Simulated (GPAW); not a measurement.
# Calculated records

**As K ELNES/XANES of zinc-blende (GaAs)₁₋ₓ(InAs)ₓ at x = 0.25 from DFT**

The cell holds 16 atoms: 6 Ga, 8 As and 2 In. Its edges and angles: a = 8.138 Å, b = 8.138 Å, c = 8.138 Å, α = 60.0°, β = 60.0°, γ = 60.0°. 16-atom zinc-blende cell, 2 of 8 Ga sites taken by In at random, lattice constants typed for the ends and interpolated (Vegard), atoms relaxed.

```
method                        : X-ray absorption from dipole matrix elements to empty bands, plane-wave PAW PBE (and 2 further levels or steps)
program                       : GPAW 26.7.0
settings of one run           : absorber element As, edge K, core hole XCH, cutoff 400 eV, 3×3×3 k-mesh, smearing width 0.1 eV, charge keyword -1 e, hole distance 8.138 Å, k mesh spectrum 4×4×4, empty bands 195, core width tabulated 2.14 eV
cost                          : 6 runs, 21 min in all on 4 MPI ranks of Arm Neoverse V1, shared host (the runs of this entry)
absorber and edge             : As K, atom 2 of the ground-state input (counted from 1)
surroundings                  : 3 Ga at 2.46 Å and 1 In at 2.58 Å (distorted tetrahedral)
highest intensity below 24 eV : 3.4 eV above the zero, height 1.49
```

The As K edge of atom 2, with 3 Ga at 2.46 Å and 1 In at 2.58 Å (distorted tetrahedral), has its highest intensity of the first 24 eV at 3.4 eV above the zero, 1.5 times the mean level of the first 20 eV (Gaussian full width 2.14 eV up to 4 eV, rising linearly to 3.5 eV at 25 eV). The script folds with a Gaussian, whereas the core hole's own line is a Lorentzian, so the onset is too steep and the first peak too high.

[Logs are printed without paths, hosts, clocks, repeated set-up lines and the standing remarks that a program may print on its own settings, such as how far it seeks lower states.]

[Hosts, paths, dates, database ids (printed as entryN), source tags and the programs' standing remarks are cut or masked in the printed files.]

[Lists of maxima count a maximum above −3 eV only where it reaches 4 % of the highest in the window and stands out from its surroundings by 2 % of it (1.5 % where it reaches 55 %); shoulders and weaker maxima are passed over, and of the rest the first, up to two pre-edge ones and the few strongest are named.]
